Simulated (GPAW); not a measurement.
# Settings that the conductance of a Co chain with one bond drawn out by 1.4 Å needs, part 3 of 5

Aim: the cheapest settings that leave the conductance of a Co chain with one bond drawn out by 1.4 Å unchanged.

GPAW 26.7.0; GPAW LCAO, PAW setups; Landauer transmission from Green's functions with principal layers (ASE), zero bias.

So far, conductance (G₀): step 2 (base settings) 0.494; step 4 (lead periods between scatterer and principal layer, 8 atoms …) 0.486; step 5 (14 atoms, SCF mesh 1×1×3) 0.501; step 6 (18 atoms, SCF mesh 1×1×2) 0.500; step 8 (another cell) 0.477.

## 9. Width of the vacuum box, box 6 × 6 Å

The cell differs from the one that the last finished run ended in (a 5.000 → 6.000 Å, b 5.000 → 6.000 Å).

run.py

```python
import json
import numpy as np
from ase import Atoms
from ase.transport.calculators import TransportCalculator
from gpaw import GPAW, FermiDirac
from gpaw.lcao.tools import get_lcao_hamiltonian
from scipy.linalg import eigh

# The junction with lead layers at both ends, along the third cell vector
device = Atoms(
    ['Co', 'Co', 'Co', 'Co', 'Co', 'Co', 'Co', 'Co', 'Co', 'Co'],
    positions=[
        [3.00000, 3.00000, 1.07500],
        [3.00000, 3.00000, 3.22500],
        [3.00000, 3.00000, 5.37500],
        [3.00000, 3.00000, 7.52500],
        [3.00000, 3.00000, 9.67500],
        [3.00000, 3.00000, 13.22500],
        [3.00000, 3.00000, 15.37500],
        [3.00000, 3.00000, 17.52500],
        [3.00000, 3.00000, 19.67500],
        [3.00000, 3.00000, 21.82500]],
    cell=[[6.0, 0.0, 0.0], [0.0, 6.0, 0.0], [0.0, 0.0, 22.9]],
    pbc=True,
    magmoms=[2.0, 2.0, 2.0, 2.0, 2.0, 2.0, 2.0, 2.0, 2.0, 2.0])

# One principal layer of the lead: the first 3 atoms of the device
lead = Atoms(
    ['Co', 'Co', 'Co'],
    positions=[
        [3.00000, 3.00000, 1.07500],
        [3.00000, 3.00000, 3.22500],
        [3.00000, 3.00000, 5.37500]],
    cell=[[6.0, 0.0, 0.0], [0.0, 6.0, 0.0], [0.0, 0.0, 6.45]],
    pbc=True,
    magmoms=[2.0, 2.0, 2.0])

settings = dict(mode='lcao', basis='szp(dzp)', xc='LDA', h=0.18,
                occupations=FermiDirac(0.1), maxiter=250,
                mixer=dict(beta=0.05, nmaxold=8, weight=100.0),
                convergence=dict(density=0.0001))
energies = np.arange(-2, 2 + 1e-9, 0.05)
eta = 0.0001
n1, n2 = 1, 1
# k and -k transmit alike, so half of the mesh across the current serves
mesh = [(i, j) for i in range(n1) for j in range(n2) if (i, j) <= (-i % n1, -j % n2)]
weights = np.array([1 if (i, j) == (-i % n1, -j % n2) else 2 for i, j in mesh]) / (n1 * n2)

# [... helper functions left out ...]
fermi_lead = ground_state(lead, (1, 1, 18), 'lead.txt')
fermi_device = ground_state(device, (1, 1, 4), 'device.txt')
# [... loop over the mesh left out, but for ...]
        # Shift the lead onto the potential of the device's first layer
        shift = ((H[:, 0, 0] - H0[:, 0, 0]) / S0[0, 0]).real.mean()
# [...]
kT = 8.617333e-5 * 300
bias = [0.1, 0.2, 0.5, 1.0, 1.5, 2.0]
# [... integrals and printing left out ...]
```

Launch:

```sh
$ OMP_NUM_THREADS=1 OPENBLAS_NUM_THREADS=1 python run.py
```

Output:

```text
basis functions: device 90, principal layer 27
Fermi level: lead 0.4159 eV, device 0.2145 eV; lead shifted by 0.0105 eV
largest coupling past the next layer 3.42e-05 eV, largest misfit of the first layer 0.072 eV
  E-E_F (eV)   T up        T down      [channel counts left out]
    -2.000    5.6332e-01  5.4759e-01
    -1.950    5.6170e-01  5.5402e-01
    -1.900    5.6187e-01  5.6035e-01
    -1.850    5.6442e-01  5.6665e-01
    -1.800    5.6768e-01  5.7308e-01
    -1.750    5.7409e-01  5.8387e-01
    -1.700    5.8189e-01  5.9089e-01
    -1.650    5.9106e-01  5.9477e-01
    -1.600    6.0029e-01  5.9823e-01
    -1.550    6.0997e-01  6.0146e-01
    -1.500    6.1871e-01  6.0448e-01
    -1.450    6.2533e-01  6.0720e-01
    -1.400    6.2831e-01  6.0967e-01
    -1.350    6.2599e-01  6.1193e-01
    -1.300    6.1695e-01  6.1400e-01
    -1.250    6.0066e-01  6.1589e-01
[...]
1.650    4.2550e-01  3.1816e-01
     1.700    4.2364e-01  3.2577e-01
     1.750    4.2174e-01  3.3288e-01
     1.800    4.1980e-01  3.3944e-01
     1.850    4.1781e-01  3.4547e-01
     1.900    4.1578e-01  3.5099e-01
     1.950    4.1371e-01  3.5603e-01
     2.000    4.1161e-01  3.6061e-01
conductance at 300 K: 0.48876 G0 a cell; thermopower 0.5702 uV/K
current from the zero-bias T(E) at 0.1 V: 3.7864 uA
current from the zero-bias T(E) at 0.2 V: 7.5701 uA
current from the zero-bias T(E) at 0.5 V: 18.871 uA
current from the zero-bias T(E) at 1.0 V: 37.24 uA
current from the zero-bias T(E) at 1.5 V: 54.096 uA
current from the zero-bias T(E) at 2.0 V: 69.649 uA
```

The job ended after 49 s (1 thread of Arm Neoverse V2, shared host; peak memory 0.67 GiB).

This step gave:

```yaml
conductance: 0.4888 G₀
largest_misfit_of_the_first_principal_layer: 0.07184 eV
shift_that_aligns_the_lead: 0.01049 eV
transmission_at_the_fermi_level_spin_up: 0.4402
transmission_at_the_fermi_level_spin_down: 0.5377
```

Each spin. Transmission, zone mean against energy, zero at the Fermi level:

```
energy (eV)  T, spin up  T, spin down
     -2.000       0.563         0.548
     -1.800       0.568         0.573
     -1.600       0.600         0.598
     -1.400       0.628         0.610
     -1.200       0.577         0.618
     -1.050       0.489         0.622
     -1.000       0.453         0.620
     -0.800       0.393         0.616
     -0.600       0.409         0.602
     -0.400       0.423         0.579
     -0.200       0.433         0.556
      0.000       0.440         0.538
      0.200       0.445         0.509
      0.400       0.448         0.444
      0.550       0.448         0.356
      0.600       0.448         0.318
      0.800       0.447         0.120
      1.000       0.444         0.171
      1.200       0.440         0.225
      1.400       0.434         0.273
      1.600       0.427         0.310
      1.800       0.420         0.339
      2.000       0.412         0.361
```

Not self-consistent under bias; the bias window is split evenly. The current through one cell, from the zero-bias transmission by bias:

```
bias (V)  current through one cell, from the zero-bias transmission (μA)
   0.100                                                            3.79
   0.200                                                            7.57
   0.500                                                            18.9
   1.000                                                            37.2
   1.500                                                            54.1
   2.000                                                            69.6
```

The conductance, 0.489 G₀, lies 1.0 % below that of the base run.

## 10. Varying the width of the vacuum box, box 7.5 × 7.5 Å

The cell differs from the one that the last finished run ended in (a 6.000 → 7.500 Å, b 6.000 → 7.500 Å).

Edit run.py of step 9 so:

```diff
@@ -12,13 +12,13 @@
     positions=[
-        [3.00000, 3.00000, 1.07500],
-        [3.00000, 3.00000, 3.22500],
-        [3.00000, 3.00000, 5.37500],
-        [3.00000, 3.00000, 7.52500],
-        [3.00000, 3.00000, 9.67500],
-        [3.00000, 3.00000, 13.22500],
-        [3.00000, 3.00000, 15.37500],
-        [3.00000, 3.00000, 17.52500],
-        [3.00000, 3.00000, 19.67500],
-        [3.00000, 3.00000, 21.82500]],
-    cell=[[6.0, 0.0, 0.0], [0.0, 6.0, 0.0], [0.0, 0.0, 22.9]],
+        [3.75000, 3.75000, 1.07500],
+        [3.75000, 3.75000, 3.22500],
+        [3.75000, 3.75000, 5.37500],
+        [3.75000, 3.75000, 7.52500],
+        [3.75000, 3.75000, 9.67500],
+        [3.75000, 3.75000, 13.22500],
+        [3.75000, 3.75000, 15.37500],
+        [3.75000, 3.75000, 17.52500],
+        [3.75000, 3.75000, 19.67500],
+        [3.75000, 3.75000, 21.82500]],
+    cell=[[7.5, 0.0, 0.0], [0.0, 7.5, 0.0], [0.0, 0.0, 22.9]],
     pbc=True,
@@ -30,6 +30,6 @@
     positions=[
-        [3.00000, 3.00000, 1.07500],
-        [3.00000, 3.00000, 3.22500],
-        [3.00000, 3.00000, 5.37500]],
-    cell=[[6.0, 0.0, 0.0], [0.0, 6.0, 0.0], [0.0, 0.0, 6.45]],
+        [3.75000, 3.75000, 1.07500],
+        [3.75000, 3.75000, 3.22500],
+        [3.75000, 3.75000, 5.37500]],
+    cell=[[7.5, 0.0, 0.0], [0.0, 7.5, 0.0], [0.0, 0.0, 6.45]],
     pbc=True,
```

Output:

```text
basis functions: device 90, principal layer 27
Fermi level: lead -0.2513 eV, device -0.4087 eV; lead shifted by 0.0126 eV
largest coupling past the next layer 3.42e-05 eV, largest misfit of the first layer 0.074 eV
  E-E_F (eV)   T up        T down      [channel counts left out]
    -2.000    5.7298e-01  5.5356e-01
    -1.950    5.7086e-01  5.6014e-01
    -1.900    5.7035e-01  5.6663e-01
[...]
1.950    4.1983e-01  3.6089e-01
     2.000    4.1774e-01  3.6546e-01
conductance at 300 K: 0.49489 G0 a cell; thermopower 0.5447 uV/K
current from the zero-bias T(E) at 0.1 V: 3.834 uA
current from the zero-bias T(E) at 0.2 V: 7.6659 uA
current from the zero-bias T(E) at 0.5 V: 19.12 uA
current from the zero-bias T(E) at 1.0 V: 37.782 uA
current from the zero-bias T(E) at 1.5 V: 54.906 uA
current from the zero-bias T(E) at 2.0 V: 70.631 uA
```

It took 55 s on 1 thread; peak memory 0.9 GiB.

Each spin. Transmission, zone mean against energy, zero at the Fermi level:

```
energy (eV)  T, spin up  T, spin down
     -2.000       0.573         0.554
     -1.800       0.574         0.580
     -1.600       0.606         0.606
     -1.400       0.636         0.617
     -1.200       0.589         0.625
     -1.050       0.495         0.630
     -1.000       0.456         0.577
     -0.800       0.398         0.626
     -0.600       0.415         0.611
     -0.400       0.429         0.588
     -0.200       0.439         0.564
      0.000       0.446         0.544
      0.200       0.451         0.517
      0.400       0.453         0.455
      0.550       0.454         0.366
      0.600       0.454         0.326
      0.800       0.453         0.123
      1.000       0.450         0.175
      1.200       0.445         0.230
      1.400       0.440         0.278
      1.600       0.433         0.315
      1.800       0.426         0.344
      2.000       0.418         0.365
```

The conductance, 0.495 G₀, lies 0.2 % above that of the base run.

## 11. Varying the width of the vacuum box, box 11 × 11 Å

The cell differs from the one that the last finished run ended in (a 7.500 → 11.000 Å, b 7.500 → 11.000 Å).

Edit run.py of step 10 so:

```diff
@@ -12,13 +12,13 @@
     positions=[
-        [3.75000, 3.75000, 1.07500],
-        [3.75000, 3.75000, 3.22500],
-        [3.75000, 3.75000, 5.37500],
-        [3.75000, 3.75000, 7.52500],
-        [3.75000, 3.75000, 9.67500],
-        [3.75000, 3.75000, 13.22500],
-        [3.75000, 3.75000, 15.37500],
-        [3.75000, 3.75000, 17.52500],
-        [3.75000, 3.75000, 19.67500],
-        [3.75000, 3.75000, 21.82500]],
-    cell=[[7.5, 0.0, 0.0], [0.0, 7.5, 0.0], [0.0, 0.0, 22.9]],
+        [5.50000, 5.50000, 1.07500],
+        [5.50000, 5.50000, 3.22500],
+        [5.50000, 5.50000, 5.37500],
+        [5.50000, 5.50000, 7.52500],
+        [5.50000, 5.50000, 9.67500],
+        [5.50000, 5.50000, 13.22500],
+        [5.50000, 5.50000, 15.37500],
+        [5.50000, 5.50000, 17.52500],
+        [5.50000, 5.50000, 19.67500],
+        [5.50000, 5.50000, 21.82500]],
+    cell=[[11.0, 0.0, 0.0], [0.0, 11.0, 0.0], [0.0, 0.0, 22.9]],
     pbc=True,
@@ -30,6 +30,6 @@
     positions=[
-        [3.75000, 3.75000, 1.07500],
-        [3.75000, 3.75000, 3.22500],
-        [3.75000, 3.75000, 5.37500]],
-    cell=[[7.5, 0.0, 0.0], [0.0, 7.5, 0.0], [0.0, 0.0, 6.45]],
+        [5.50000, 5.50000, 1.07500],
+        [5.50000, 5.50000, 3.22500],
+        [5.50000, 5.50000, 5.37500]],
+    cell=[[11.0, 0.0, 0.0], [0.0, 11.0, 0.0], [0.0, 0.0, 6.45]],
     pbc=True,
```

Output:

```text
basis functions: device 90, principal layer 27
Fermi level: lead -0.9999 eV, device -1.1165 eV; lead shifted by 0.0178 eV
largest coupling past the next layer 3.42e-05 eV, largest misfit of the first layer 0.080 eV
  E-E_F (eV)   T up        T down      [channel counts left out]
    -2.000    5.7331e-01  5.5574e-01
    -1.950    5.7103e-01  5.6226e-01
    -1.900    5.7030e-01  5.6869e-01
[...]
1.950    4.1993e-01  3.6086e-01
     2.000    4.1785e-01  3.6548e-01
conductance at 300 K: 0.49305 G0 a cell; thermopower 0.539 uV/K
current from the zero-bias T(E) at 0.1 V: 3.8199 uA
current from the zero-bias T(E) at 0.2 V: 7.6381 uA
current from the zero-bias T(E) at 0.5 V: 19.058 uA
current from the zero-bias T(E) at 1.0 V: 37.684 uA
current from the zero-bias T(E) at 1.5 V: 54.797 uA
current from the zero-bias T(E) at 2.0 V: 70.575 uA
```

Run time: 74 s. Hardware: 1 thread; peak memory 1.7 GiB.

Each spin. The transmission, zone mean by energy, zero at the Fermi level:

```
energy (eV)  T, spin up  T, spin down
     -2.000       0.573         0.556
     -1.800       0.568         0.582
     -1.600       0.604         0.607
     -1.400       0.636         0.618
     -1.200       0.590         0.626
     -1.000       0.450         0.634
     -0.800       0.397         0.625
     -0.600       0.414         0.610
     -0.400       0.428         0.586
     -0.200       0.438         0.561
      0.000       0.445         0.541
      0.200       0.450         0.515
      0.400       0.453         0.455
      0.550       0.454         0.364
      0.600       0.454         0.322
      0.800       0.452         0.122
      1.000       0.450         0.175
      1.200       0.445         0.229
      1.400       0.440         0.277
      1.600       0.433         0.315
      1.800       0.426         0.344
      2.000       0.418         0.365
```

The conductance equals that of the base run to 0.2 %.

## 12. Varying the width of the vacuum box, box 13 × 13 Å

The cell differs from the one that the last finished run ended in (a 11.000 → 13.000 Å, b 11.000 → 13.000 Å).

Edit run.py of step 11 so:

```diff
@@ -12,13 +12,13 @@
     positions=[
-        [5.50000, 5.50000, 1.07500],
-        [5.50000, 5.50000, 3.22500],
-        [5.50000, 5.50000, 5.37500],
-        [5.50000, 5.50000, 7.52500],
-        [5.50000, 5.50000, 9.67500],
-        [5.50000, 5.50000, 13.22500],
-        [5.50000, 5.50000, 15.37500],
-        [5.50000, 5.50000, 17.52500],
-        [5.50000, 5.50000, 19.67500],
-        [5.50000, 5.50000, 21.82500]],
-    cell=[[11.0, 0.0, 0.0], [0.0, 11.0, 0.0], [0.0, 0.0, 22.9]],
+        [6.50000, 6.50000, 1.07500],
+        [6.50000, 6.50000, 3.22500],
+        [6.50000, 6.50000, 5.37500],
+        [6.50000, 6.50000, 7.52500],
+        [6.50000, 6.50000, 9.67500],
+        [6.50000, 6.50000, 13.22500],
+        [6.50000, 6.50000, 15.37500],
+        [6.50000, 6.50000, 17.52500],
+        [6.50000, 6.50000, 19.67500],
+        [6.50000, 6.50000, 21.82500]],
+    cell=[[13.0, 0.0, 0.0], [0.0, 13.0, 0.0], [0.0, 0.0, 22.9]],
     pbc=True,
@@ -30,6 +30,6 @@
     positions=[
-        [5.50000, 5.50000, 1.07500],
-        [5.50000, 5.50000, 3.22500],
-        [5.50000, 5.50000, 5.37500]],
-    cell=[[11.0, 0.0, 0.0], [0.0, 11.0, 0.0], [0.0, 0.0, 6.45]],
+        [6.50000, 6.50000, 1.07500],
+        [6.50000, 6.50000, 3.22500],
+        [6.50000, 6.50000, 5.37500]],
+    cell=[[13.0, 0.0, 0.0], [0.0, 13.0, 0.0], [0.0, 0.0, 6.45]],
     pbc=True,
```

Output:

```text
basis functions: device 90, principal layer 27
Fermi level: lead -1.1853 eV, device -1.2918 eV; lead shifted by 0.0194 eV
largest coupling past the next layer 3.42e-05 eV, largest misfit of the first layer 0.081 eV
  E-E_F (eV)   T up        T down      [channel counts left out]
    -2.000    5.7334e-01  5.5618e-01
    -1.950    5.7103e-01  5.6268e-01
    -1.900    5.7025e-01  5.6909e-01
[...]
1.950    4.1993e-01  3.6081e-01
     2.000    4.1784e-01  3.6544e-01
conductance at 300 K: 0.49267 G0 a cell; thermopower 0.5395 uV/K
current from the zero-bias T(E) at 0.1 V: 3.817 uA
current from the zero-bias T(E) at 0.2 V: 7.6324 uA
current from the zero-bias T(E) at 0.5 V: 19.045 uA
current from the zero-bias T(E) at 1.0 V: 37.662 uA
current from the zero-bias T(E) at 1.5 V: 54.762 uA
current from the zero-bias T(E) at 2.0 V: 70.534 uA
```

Wall time 91 s (1 thread); peak memory 2.3 GiB.

Each spin. Transmission, zone mean against energy, zero at the Fermi level:

```
energy (eV)  T, spin up  T, spin down
      -2.00       0.573         0.556
      -1.85       0.571         0.575
      -1.70       0.587         0.601
      -1.60       0.604         0.607
      -1.45       0.631         0.616
      -1.40       0.636         0.618
      -1.30       0.629         0.622
      -1.15       0.560         0.627
      -1.05       0.488         0.630
      -0.90       0.386         0.628
      -0.75       0.402         0.622
      -0.60       0.414         0.610
      -0.50       0.421         0.599
      -0.35       0.431         0.579
      -0.20       0.438         0.561
      -0.05       0.444         0.545
       0.00       0.445         0.540
       0.05       0.447         0.535
       0.20       0.450         0.515
       0.35       0.452         0.475
       0.50       0.453         0.398
       0.55       0.454         0.362
       0.60       0.453         0.321
       0.75       0.453         0.147
       0.90       0.451         0.147
       1.05       0.449         0.189
       1.15       0.447         0.216
       1.30       0.443         0.254
       1.45       0.438         0.287
       1.60       0.433         0.315
       1.70       0.430         0.330
       1.85       0.424         0.350
       2.00       0.418         0.365
```

The conductance, 0.493 G₀, lies 0.2 % below that of the base run.

## 13. Convergence in the width of the vacuum box

The runs and the base run on one axis.

This step: convergence of the conductance (GPAW 26.7.0).

The conductance by width of the vacuum box:

```
width of the vacuum box (Å)  conductance (G₀)
                       5.00             0.477
                       6.00             0.489
                       7.50             0.495
                       9.00             0.494
                      11.00             0.493
                      13.00             0.493
```

(Continued in part 4 of 5.)

[Logs are printed without paths, hosts, clocks, repeated set-up lines and the standing remarks that a program may print on its own settings, such as how far it seeks lower states.]

[Hosts, paths, dates, database ids (printed as entryN), source tags and the programs' standing remarks are cut or masked in the printed files.]
